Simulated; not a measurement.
# SiSe2 (1T monolayer): G0W0 under other settings

A base run on SiSe2 (1T monolayer), then changed inputs.

Method: G0W0 on PBE, plane waves, PAW; PAW set soft_1.

### Step 1. Starting point

The cell holds 3 atoms: 1 Si and 2 Se. Its edges and angles: a = 3.508 Å, b = 3.508 Å, c = 28.900 Å, α = 90.0°, β = 90.0°, γ = 120.0°. Vacuum lies along c.

As a file:

```cif
data_structure
_symmetry_space_group_name_H-M 'P 1'
_symmetry_Int_Tables_number 1
_cell_length_a 3.5082
_cell_length_b 3.5082
_cell_length_c 28.9000
_cell_angle_alpha 90.000
_cell_angle_beta 90.000
_cell_angle_gamma 120.000
_cell_volume 308.04
loop_
_atom_site_label
_atom_site_type_symbol
_atom_site_fract_x
_atom_site_fract_y
_atom_site_fract_z
_atom_site_occupancy
Si1 Si 0.00000 0.00000 0.50000 1
Se2 Se 0.33333 0.66667 0.54970 1
Se3 Se 0.66667 0.33333 0.45030 1
```

The structure was relaxed with PBE. The runs that relaxed it are not among those shown. The Coulomb interaction is cut off across the vacuum.

### Step 2. The base run: 6×6×1 mesh, 277 empty bands, screening to 54 eV, PAW set soft_1 files

Now the one-shot GW correction: screening in the RPA, then the self-energy of the levels asked for. This step takes PAW set soft_1 files.

Contents of input.yaml:

```yaml
crystal:
  lattice:
    - [3.5082383166, 0.0, 0.0]
    - [-1.7541191583, 3.0382235047, 0.0]
    - [0.0, 0.0, 28.9]
  atoms:
    - { symbol: Si, position: [0.0, 0.0, 0.5] }
    - { symbol: Se, position: [0.3333333333, 0.6666666667, 0.5496987747] }
    - { symbol: Se, position: [0.6666666667, 0.3333333333, 0.4503012253] }
  periodic: [true, true, false]
kpoints:
  mp_grid: { grid: [6, 6, 1] }
hamiltonian:
  xc: pbe
  pseudopotentials: { kind: paw, paw: { folder: soft_1 } }
scf:
  occupations: { method: fixed }
gw:
  n_empty_bands: 277
  ecut_chi: 54.0
  qp_bands: [v2, c2]
  qp_kpoints: band_edges
  screening: { model: contour_deformation }
```

Command:

```bash
dft run input.yaml --threads 4 --pin off --max-ram 17510MiB --backend cpu --events-out ev --progress --plain --runs-dir out
```

Numbers of over 12 decimals in the logs are rounded to 6 here.

The log of the run:

```text
Engine: dft, aarch64-unknown-linux-gnu
Pseudopotentials: kind: paw
Pseudopotential: Si, paw, valence charge 4, recommended cutoff 420 eV (normal), soft_1/Si.paw
Pseudopotential: Se, paw, valence charge 16, recommended cutoff 420 eV (normal), soft_1/Se.paw
Functional definition: PBE
  parameter kappa = 0.804
  parameter beta = 0.066725
  exchange = pbe_x(kappa = kappa, mu = beta*pi^2/3)
  correlation = pbe_c(beta = beta)
Crystal: 3 atoms, lattice volume = 308.040 Å³
Basis set: ecut = 420 eV, 5971 PW (Γ)
Bands: 22, of which v1, the nominal top of the filled ones, is band 18 counted from 1 (17 counted from 0)
Symmetry: 12 space group operations
Space group: P-3m1 (ITA 164), of the structure as read, at distance tolerance 6.8e-5 Å
k-points: 7 of 36
Non-local potential: Si, projectors of the file, l = 0: 2, l = 1: 2, l = 2: 1
Non-local potential: Se, projectors of the file, l = 0: 2, l = 1: 2, l = 2: 3, l = 3: 1
PAW form: soft (Blöchl's): semilocal exchange-correlation on the pseudo side does not see the compensation charge
PAW one-centre angular grid: Si, 110 points (default); XC on 64 Gauss nodes
PAW one-centre angular grid: Se, 590 points (default); XC on 64 Gauss nodes
Initial density: superposition of atomic densities (neutral atoms: chi_scale 0, normalization atom)
Initial wavefunctions: pseudopotential atomic-orbital guess
Functional: x = pbe(κ = 0.804, μ = 0.219515), c = pbe(β = 0.066725)
iter 1 solved again at ethr=1.68e-3 eV; its pass at ethr=3.10e-3 eV (dr2=6.06e-1 eV) is discarded
SCF iter   1: F=—  HF=-11575.093294 eV  |F-HF|=—  |Δ(HF+E_count)|=         —  Δρ=1.43e-2  dr2=6.04e-1  ethr=1.68e-3  ⟨swp⟩=1.9  Hψ=1056  notcnv=0  defer=11
preconditioner: auto → none  [insulator: Δε(μ)=0.671 eV  Ē_g=10.170 eV  n_scr=16 (ndim 8)  ℏωp=8.5 eV  f_vac=0.761  ε∞_Penn≈1.7]
SCF iter   2: F=—  HF=-11574.969018 eV  |F-HF|=—  |Δ(HF+E_count)|=   1.24e-1  Δρ=6.33e-3  dr2=7.88e-2  ethr=1.68e-3  ⟨swp⟩=3.0  Hψ=252  notcnv=0  defer=13
SCF iter   3: F=—  HF=-11574.966017 eV  |F-HF|=—  |Δ(HF+E_count)|=   3.00e-3  Δρ=2.07e-3  dr2=2.24e-2  ethr=2.19e-4  ⟨swp⟩=3.4  Hψ=290  notcnv=0  defer=13
SCF iter   4: F=—  HF=-11574.964828 eV  |F-HF|=—  |Δ(HF+E_count)|=   1.19e-3  Δρ=9.33e-4  dr2=1.11e-2  ethr=6.23e-5  ⟨swp⟩=5.0  Hψ=281  notcnv=0  defer=13
SCF iter   5: F=—  HF=-11574.962399 eV  |F-HF|=—  |Δ(HF+E_count)|=   2.43e-3  Δρ=2.24e-4  dr2=8.31e-5  ethr=3.09e-5  ⟨swp⟩=3.9  Hψ=273  notcnv=0  defer=13
SCF iter   6: F=—  HF=-11574.962371 eV  |F-HF|=—  |Δ(HF+E_count)|=   2.83e-5  Δρ=4.51e-5  dr2=1.14e-5  ethr=2.31e-7  ⟨swp⟩=3.1  Hψ=376  notcnv=0  defer=13
SCF iter   7: F=—  HF=-11574.962370 eV  |F-HF|=—  |Δ(HF+E_count)|=   1.19e-6  Δρ=1.49e-5  dr2=1.08e-6  ethr=3.16e-8  ⟨swp⟩=3.0  Hψ=317  notcnv=0  defer=13
[...]
E_kinetic    = 264.580846
  E_local      = -66685.560397  (includes V_loc(G=0)·N_el)
  E_nonlocal   = -688.342178
  E_hartree    = 33241.441318
  E_xc         = -227.326990
  E_vxc        = -229.530269  (∫ρ·V_xc dr)
  E_paw        = -4771.320444  (= ΣΔE_a)
  E_vpaw       = -377.660954  (= ΣTr[D̂ρ^β])
  E_aug_tail   = -0.000731  (compensation charges beyond the density's cutoff)
  E_ewald      = 27291.566207
  E_smearing   = -0.000000  (= −TS)
  E_closure    = 0.000000  (closes the sum)
  Σ components = -11574.962369   (vs F -11574.962369, Δ=0.00e0)
--- Band table (eV; the first three rows and the last of 7) ---
  k-point 0: bands = [... 14 lower, -6.1650, -6.1650, -5.9701, -5.9701, -3.4215, -2.1631, -1.3239, -1.3239]
  k-point 1: bands = [... 14 lower, -7.2894, -7.2476, -6.9132, -5.6584, -2.9505, -1.5428 (-1.5428°), -0.6947, -0.3417]
  k-point 2: bands = [... 14 lower, -8.6443, -8.2060, -6.6957, -6.0335, -4.4747, -1.1787, -0.7064, 0.1491]
  k-point 6: bands = [... 14 lower, -10.3675, -9.9419, -6.8620, -6.8620, -3.6134, -0.1435, -0.1435, 0.8923]
  ° read free of the cell's end (the report's vacuum.weakly_bound_levels)
--- G₀W₀: contour deformation, 7 samples at zero and on the imaginary axis and 2 off it, 36 q-points, 277 empty bands' worth ---
  eigenvalues of the whole cell's RPA ε∞ on this k-mesh (on a slab, of 1 + 4πα/V) = 1.1689, 3.3929, 3.3929; static W/v taken at q = 0 is 0.502062
  gw.qp_kpoints: band_edges: 5 of 7 stored k-points solved, in 1 pass; an edge of the gap read off the rows below is read off those points alone
    valence top: of the k-points left out ik 4 came nearest to being solved in a further pass, in band 18 (counted from 1, as in the quasiparticle table): it holds the edge there only if its correction is more favourable than any solved in that band by at least 0.676 eV; those differ by 0.154 eV
    conduction bottom: of the k-points left out ik 5 came nearest to being solved in a further pass, in band 19 (counted from 1, as in the quasiparticle table): it holds the edge there only if its correction is more favourable than any solved in that band by at least 1.407 eV; those differ by 0.171 eV
    ik  band        ε_KS         Σx   Σc(E_QP)       V_xc       Z   E_QP_lin       E_QP  E_QP is
     0    17     -5.9701   -17.2885     1.6097   -15.3594  0.7388    -6.2927    -6.2894  root
     0    18     -5.9701   -17.2885     1.6097   -15.3594  0.7388    -6.2927    -6.2894  root
     0    19     -3.4215   -10.2050    -3.2458   -14.2244  0.7633    -2.6317    -2.6478  root
     0    20     -2.1631    -8.8311    -3.8613   -13.4601  0.7618    -1.3767    -1.3954  root
     1    17     -6.9132   -16.5407     2.2845   -13.6998  0.7246    -7.4816    -7.4696  root
     1    18     -5.6584   -17.5543     1.6043   -15.6314  0.7430    -5.9797    -5.9769  root
     1    19     -2.9505   -10.2403    -3.4337   -14.4214  0.7418    -2.1849    -2.2030  root
     1    20     -1.5428    -7.6153    -3.5521   -11.8424  0.7701    -0.8564    -0.8679  root
[...]
6    17     -6.8620   -16.9054     2.1491   -14.2834  0.7182    -7.3418    -7.3349  root
     6    18     -6.8620   -16.9054     2.1491   -14.2834  0.7182    -7.3418    -7.3349  root
     6    19     -3.6134    -9.7433    -3.1969   -13.6281  0.7442    -2.9094    -2.9255  root
     6    20     -0.1435    -7.4820    -4.0353   -12.1900  0.7451     0.5481     0.5292  root
[key lines of the parts left out:]
SCF converged after 8 iterations
Free energy (F): -11574.962369 eV
Fermi energy:    -5.658413 eV
```

The job ended after 61 s (4 threads of Arm Neoverse V1, shared host; peak memory 1.6 GiB; 3.8 min of CPU time).

The column dr2 measures how far the density is from self-consistency, as an energy; F and HF (Harris–Foulkes) agree once it is small.

Numbers from this step:

```
bands summed                                 : 295
plane waves in the screening matrix          : 275
q-points in the mesh                         : 36
G0W0 gap on the mesh                         : 1.411 eV
k of the valence top                         : 0, 0.1667, 0
k of the conduction bottom                   : 0, -0.5, 0
starting gap on the mesh                     : 0.4902 eV
Z at the valence top                         : 0.7430
Z at the conduction bottom                   : 0.7557
least direct G0W0 gap on the computed points : 2.063 eV
```

The gap on the mesh goes from 0.49 eV to 1.41 eV, a correction of +0.92 eV. Between the two edge states, bare exchange in place of the xc potential would open the gap by 5.34 eV, and correlation takes back 4.42 eV.

### Step 3. Variant: frequency model

Edit input.yaml of step 2 so:

```diff
@@ -22,2 +22,2 @@
   qp_kpoints: band_edges
-  screening: { model: contour_deformation }
+  screening: { model: godby_needs }
```

The log of the run:

```text
[...]
Crystal: 3 atoms, lattice volume = 308.040 Å³
Basis set: ecut = 420 eV, 5971 PW (Γ)
Bands: 22, of which v1, the nominal top of the filled ones, is band 18 counted from 1 (17 counted from 0)
[... 1 set-up line as in the run before ...]
[...]
k-points: 7 of 36
[...]
SCF iter   8: F=-11574.962369 eV  HF=-11574.962369 eV  |F-HF|=4.47e-8  |Δ(HF+E_count)|=   5.92e-7  Δρ=2.73e-6  dr2=5.00e-8  ethr=2.78e-10  ⟨swp⟩=15.0  Hψ=1091  notcnv=0
SCF 1 converged in 8 iterations: F = -11574.962369 eV  dr2 = 5.00e-8
[...]
NSCF: frozen V_eff on 7 k-points
G₀W₀ screening: q 1/7
[... further progress lines ...]
SCF converged after 8 iterations
Free energy (F): -11574.962369 eV
[...]
Internal energy: -11574.962369 eV  (E = F + TS)
E sigma→0 (E₀):  -11574.962369 eV
Fermi energy:    -5.658413 eV
[...]
--- Band table (eV; the first three rows and the last of 7) ---
  k-point 0: bands = [... 14 lower, -6.1650, -6.1650, -5.9701, -5.9701, -3.4215, -2.1631, -1.3239, -1.3239]
  k-point 1: bands = [... 14 lower, -7.2894, -7.2476, -6.9132, -5.6584, -2.9505, -1.5428 (-1.5428°), -0.6947, -0.3417]
  k-point 2: bands = [... 14 lower, -8.6443, -8.2060, -6.6957, -6.0335, -4.4747, -1.1787, -0.7064, 0.1491]
  k-point 6: bands = [... 14 lower, -10.3675, -9.9419, -6.8620, -6.8620, -3.6134, -0.1435, -0.1435, 0.8923]
  ° read free of the cell's end (the report's vacuum.weakly_bound_levels)
--- G₀W₀: ω_p = 30.8449 eV, 36 q-points, 277 empty bands' worth ---
[...]
GN-PPA: 834920/2818507 pairs with Re ω̃² < 0 across q-mesh
[...]
0    17     -5.9701   -17.2885     1.5875   -15.3594  0.7798    -6.3126    -6.3116  root
     0    18     -5.9701   -17.2885     1.5875   -15.3594  0.7798    -6.3126    -6.3116  root
     0    19     -3.4215   -10.2050    -3.2238   -14.2244  0.7989    -2.6187    -2.6259  root
     0    20     -2.1631    -8.8311    -3.8584   -13.4601  0.7932    -1.3877    -1.3925  root
     1    17     -6.9132   -16.5407     2.2057   -13.6998  0.7764    -7.5521    -7.5484  root
     1    18     -5.6584   -17.5543     1.5908   -15.6314  0.7804    -5.9914    -5.9905  root
     1    19     -2.9505   -10.2403    -3.3884   -14.4214  0.7821    -2.1524    -2.1578  root
     1    20     -1.5428    -7.6153    -3.5417   -11.8424  0.8058    -0.8521    -0.8574  root
[...]
6    17     -6.8620   -16.9054     2.0767   -14.2834  0.7749    -7.4106    -7.4073  root
     6    18     -6.8620   -16.9054     2.0767   -14.2834  0.7749    -7.4106    -7.4073  root
     6    19     -3.6134    -9.7433    -3.1615   -13.6281  0.7837    -2.8856    -2.8901  root
     6    20     -0.1435    -7.4820    -4.0038   -12.1900  0.7860     0.5666     0.5606  root
```

Wall time 58 s (4 threads); peak memory 1.6 GiB.

The G0W0 gap on the mesh is 1.418 eV.

Against the base:

```
        setting                 base       variant
frequency model  contour deformation  plasmon pole
```

```
                                    quantity  variant   base
                    starting gap on the mesh    0.490  0.490
                        G0W0 gap on the mesh    1.418  1.411
least direct G0W0 gap on the computed points    2.090  2.063
                        Z at the valence top    0.780  0.743
                  Z at the conduction bottom    0.789  0.756
```

### Step 4. What came out

| Item | Value |
| --- | --- |
| base | 1.41 eV, 61 s |
| frequency model | 1.42 eV, 58 s |

What this shows: Frequency model: the gap moves by +0.01 eV. All runs here use a coarse mesh and modest cutoffs; they test settings and are not final values. The mesh in the plane is coarse for a sheet; gap and any exciton binding can still move on denser ones. The many-body steps are scalar-relativistic: spin-orbit coupling is not in them.

[Paths, hosts, dates, memory and timing lines, banners, echoed tables and standing remarks are left out of the program output.]

[Logs are printed without paths, hosts, clocks, repeated set-up lines and the standing remarks that a program may print on its own settings, such as how far it seeks lower states.]

[Runs of the session that timed out or met a known fault of the program may be left out.]

[Cells called generated may have been cut or substituted from an entry of the Crystallography Open Database or the Materials Project.]

[Hosts, paths, dates, database ids (printed as entryN), source tags and the programs' standing remarks are cut or masked in the printed files.]
